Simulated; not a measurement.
```xyz
5
Lattice="5.191 0.000 0.000 0.000 5.191 0.000 0.000 0.000 5.191" Properties=species:S:1:pos:R:3 pbc="T T T" subject="Ca3PbS (model cell, started as antiperovskite): relaxing the cell for a phonon run" method="DFT LDA, scalar-relativistic, plane waves, PAW; PAW set soft_1" program="unnamed code" settings_of_one_run="cutoff 420 eV, 8×8×8 k-mesh, Methfessel-Paxton occupations, smearing width 0.2 eV, PAW set soft 1" cost="4 runs, 13 s in all on 8 threads of Intel Xeon 6975P-C (Granite Rapids), shared host (the runs of this entry)" notes="The structure was built from a prototype and need not be the compound’s stable phase. Spin-orbit coupling is left out, which can matter for the heavy elements here. The PAW files were made for PBE and serve the other functionals too. The starting cell was built on a prototype and not taken from a measurement, so the phase need not exist." space_group_after_relaxation_within_0p01_a="Pm-3m" lattice_constant_a="5.191 Å" lattice_constant_b="5.191 Å" lattice_constant_c="5.191 Å" volume_per_atom="28.0 Å³" gap_on_the_k_mesh="0.0291 eV"
Pb    0.000    0.000    0.000
S     2.595    2.595    2.595
Ca    2.595    2.595    0.000
Ca    2.595    0.000    2.595
Ca    0.000    2.595    2.595
```

[Logs are printed without paths, hosts, clocks, repeated set-up lines and the standing remarks that a program may print on its own settings, such as how far it seeks lower states.]

[Hosts, paths, dates, database ids (printed as entryN), source tags and the programs' standing remarks are cut or masked in the printed files.]
